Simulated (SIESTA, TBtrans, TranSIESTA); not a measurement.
# 5 layers of MgO(001) between Pd(100) leads: electron transport, part 2 of 2

Aim: the current through 5 layers of MgO(001) between Pd(100) leads as the bias grows, with the potential solved under bias. The current runs along the third cell vector; the first and last atoms are layers of the leads.

SIESTA 5.4.2, TranSIESTA 5.4.2 and TBtrans 5.4.2; PBE, numerical atomic orbitals (DZP), PseudoDojo norm-conserving files converted to PSML; Green functions with half-infinite leads (the session's first sound run).

So far, transmission at the Fermi level: step 4 (T(E) at 0 V) 8.8e-5. Also open channels of the lead: step 4 1.62.

In doubt: a PseudoDojo file used here is known to give poor structures and forces, which bears on pressures, cells, forces and phonons.

### 7. The junction at zero bias

This step: PBE, numerical atomic orbitals (DZP), PseudoDojo norm-conserving files converted to PSML; open system by non-equilibrium Green functions (TranSIESTA 5.4.2).

System of this step: 5 layers of MgO(001) between Pd(100) leads. The cell holds 23 atoms: 13 Pd, 5 O and 5 Mg. Its edges and angles: a = 2.786 Å, b = 2.786 Å, c = 36.660 Å, α = 90.0°, β = 90.0°, γ = 90.0°. Regions: left electrode layer, 4 atoms (4 Pd); scattering region, 15 atoms (5 Pd, 5 O and 5 Mg); right electrode layer, 4 atoms (4 Pd). The structure's axis is c.

Changed here: mesh cutoff 100 Ry. The real-space mesh must resolve the hardest pseudopotential. The electrode was run again at this level first.

DEV.fdf reads:

```
SystemLabel DEV
NumberOfAtoms 23
NumberOfSpecies 3
%block ChemicalSpeciesLabel
  1 46 Pd
  2 8 O
  3 12 Mg
%endblock ChemicalSpeciesLabel
LatticeConstant 1.0 Ang
%block LatticeVectors
  2.786001 0.000000 0.000000
  0.000000 2.786001 0.000000
  0.000000 0.000000 36.660000
%endblock LatticeVectors
AtomicCoordinatesFormat Ang
%block AtomicCoordinatesAndAtomicSpecies
  0.000000 0.000000 0.985000 1
  1.393000 1.393000 2.955000 1
  0.000000 0.000000 4.925000 1
  1.393000 1.393000 6.895000 1
  0.000000 0.000000 8.865000 1
  1.393000 1.393000 10.835000 1
  1.393000 1.393000 12.985000 2
  0.000000 0.000000 12.985000 3
  0.000000 0.000000 15.165000 2
  1.393000 1.393000 15.165000 3
  1.393000 1.393000 17.345000 2
  0.000000 0.000000 17.345000 3
  0.000000 0.000000 19.525000 2
  1.393000 1.393000 19.525000 3
  1.393000 1.393000 21.705000 2
  0.000000 0.000000 21.705000 3
  1.393000 1.393000 23.855000 1
  0.000000 0.000000 25.825000 1
  1.393000 1.393000 27.795000 1
  0.000000 0.000000 29.765000 1
  1.393000 1.393000 31.735000 1
  0.000000 0.000000 33.705000 1
  1.393000 1.393000 35.675000 1
%endblock AtomicCoordinatesAndAtomicSpecies
XC.Functional GGA
XC.Authors PBE
PAO.BasisSize DZP
PAO.EnergyShift 0.01 Ry
PAO.SplitNorm 0.15
Mesh.Cutoff 100 Ry
ElectronicTemperature 300 K
Spin non-polarized
MaxSCFIterations 200
SCF.MustConverge true
SCF.DM.Tolerance 0.002
SCF.H.Tolerance 0.03 eV
TS.SCF.DM.Tolerance 0.0001
TS.SCF.H.Tolerance 2.205e-04 Ry
SCF.Mixer.Method Pulay
SCF.Mixer.Weight 0.05
SCF.Mixer.History 10
WriteMullikenPop 1
%block kgrid.MonkhorstPack
  10 0 0 0.0
  0 10 0 0.0
  0 0 2 0.0
%endblock kgrid.MonkhorstPack
%block TS.Elecs
  Left
  Right
%endblock TS.Elecs
%block TS.Elec.Left
  HS ELEC.TSHS
  DM-init bulk
  chemical-potential Left
  semi-inf-direction -A3
  electrode-position 1
  bulk true
  Eta 0.0001 eV
  Out-of-core true
  tbt.Out-of-core false
%endblock TS.Elec.Left
%block TS.Elec.Right
  HS ELEC.TSHS
  DM-init bulk
  chemical-potential Right
  semi-inf-direction +A3
  electrode-position end -1
  bulk true
  Eta 0.0001 eV
  Out-of-core true
  tbt.Out-of-core false
%endblock TS.Elec.Right
%block TS.ChemPots
  Left
  Right
%endblock TS.ChemPots
%block TS.ChemPot.Left
  mu V/2
  contour.eq
    begin
      C-Left
      T-Left
    end
%endblock TS.ChemPot.Left
%block TS.Contour.C-Left
  part circle
  from -110.0 eV + V/2 to -10 kT + V/2
  points 40
  method g-legendre
%endblock TS.Contour.C-Left
%block TS.Contour.T-Left
  part tail
  from prev to inf
  points 10
  method g-fermi
%endblock TS.Contour.T-Left
%block TS.ChemPot.Right
  mu -V/2
  contour.eq
    begin
      C-Right
      T-Right
    end
%endblock TS.ChemPot.Right
%block TS.Contour.C-Right
  part circle
  from -110.0 eV - V/2 to -10 kT - V/2
  points 40
  method g-legendre
%endblock TS.Contour.C-Right
%block TS.Contour.T-Right
  part tail
  from prev to inf
  points 10
  method g-fermi
%endblock TS.Contour.T-Right
TS.Elecs.Neglect.Principal true
TS.Contours.Eq.Pole 2.5 eV
%block TS.Contours.nEq
  neq
%endblock TS.Contours.nEq
%block TS.Contour.nEq.neq
  part line
  from -|V|/2 - 5 kT to |V|/2 + 5 kT
  delta 0.02 eV
  method mid-rule
%endblock TS.Contour.nEq.neq
Diag.ParallelOverK true
SaveElectrostaticPotential true
DM.UseSaveDM true
SolutionMethod transiesta
TS.Voltage 0 eV
TS.SCF.dQ.Converge false
TS.Contours.nEq.Eta 0.005 eV
```

On the command line:

```bash
> OMP_NUM_THREADS=1 mpirun -n 4 siesta DEV.fdf > main.v0.scf0.out
```

Elapsed: 5.7 min, on 4 MPI ranks of Intel Xeon Platinum 8375C at 2.90GHz (Ice Lake), shared host; peak memory 0.92 GiB.

The run finished with changed settings (mesh = 100); it serves as a test.

The two runs compared:

```
                            quantity  this run  sound run  difference
excess charge of the open region (e)  1.810e-4   2.000e-4     -1.9e-5
```

### 8. Transmission at zero bias

This step: PBE, numerical atomic orbitals (DZP), PseudoDojo norm-conserving files converted to PSML; open system by non-equilibrium Green functions (TBtrans 5.4.2).

TBT.fdf reads:

```
TS.Voltage 0 eV
%block TBT.k
  18 0 0 0.0
  0 18 0 0.0
  0 0 1 0.0
%endblock TBT.k
%block TBT.Contour.line
  from -1.02 eV to 1.02 eV
  delta 0.04 eV
  method mid-rule
%endblock TBT.Contour.line
TBT.T.Bulk true
TBT.DOS.Gf true
TBT.T.Eig 0
TBT.Elecs.Eta 0.0001 eV
%include DEV.fdf
```

On the command line:

```bash
> OMP_NUM_THREADS=1 mpirun -n 4 tbtrans TBT.fdf > main.v0.tbt0.out
```

The job ended after 72 s (4 MPI ranks; peak memory 0.22 GiB).

The run finished with changed settings (mesh = 100); it serves as a test.

Side by side:

```
                       quantity  this run  sound run  difference
transmission at the Fermi level  8.872e-5   8.818e-5      5.4e-7
      open channels of the lead    1.6176     1.6174      2.0e-4
               conductance (G₀)  1.058e-4   1.046e-4      1.2e-6
    conductance per area (S/m²)  1.056e11   1.044e11       1.2e9
```

### 9. The open system under bias

This step: PBE, numerical atomic orbitals (DZP), PseudoDojo norm-conserving files converted to PSML; open system by non-equilibrium Green functions (TranSIESTA 5.4.2).

At this level the bias starts from its own zero-bias density: -0.3 V.

Edit DEV.fdf of step 7 so:

```diff
@@ -48,3 +48,3 @@
 Spin non-polarized
-MaxSCFIterations 200
+MaxSCFIterations 120
 SCF.MustConverge true
@@ -53,6 +53,6 @@
 TS.SCF.DM.Tolerance 0.0001
-TS.SCF.H.Tolerance 2.205e-04 Ry
+TS.SCF.H.Tolerance 3.675e-04 Ry
 SCF.Mixer.Method Pulay
 SCF.Mixer.Weight 0.05
-SCF.Mixer.History 10
+SCF.Mixer.History 4
 WriteMullikenPop 1
@@ -148,3 +148,3 @@
 SolutionMethod transiesta
-TS.Voltage 0 eV
+TS.Voltage -0.3 eV
 TS.SCF.dQ.Converge false
```

On the command line:

```bash
> OMP_NUM_THREADS=1 mpirun -n 4 siesta DEV.fdf > main.v0.scf-0.3.out
```

Elapsed: 38 min, on 4 MPI ranks; peak memory 0.79 GiB.

The run stopped without converging, so none of its numbers is a property of the system.

Under bias the cycle did not settle; smaller steps in voltage or gentler mixing are the usual cure. The sweep ends here.

### 10. Outcome

* conductance, first run: 1.0e-4 G₀

**Reading.** The zero-bias conductance is 1.0e-4 G0; for this first case no current-voltage curve was obtained, because fewer than two biased runs ended. The junction passes 0.0064 % of what the lead's channels allow, which is tunnelling. The geometry stands as built, unrelaxed; at zero bias the first case bears forces up to 2.0 eV/Å on atoms away from the electrode layers. In the case first run T(E) doesn't run one way near the Fermi level; it lies from 7.8e-5 to 1.3e-4 within 0.08 eV. The transverse mesh and the energy step were not refined, so the conductance is not shown to be converged. TranSIESTA warns that the electrodes have fewer than the 20 k-points along the current that it recommends. The barrier is strained to the lead's lattice, with one termination and registry; semilocal functionals give it too small a gap.

[Logs are printed without paths, hosts, clocks, repeated set-up lines and the standing remarks that a program may print on its own settings, such as how far it seeks lower states.]

[Hosts, paths, dates, database ids (printed as entryN), source tags and the programs' standing remarks are cut or masked in the printed files.]
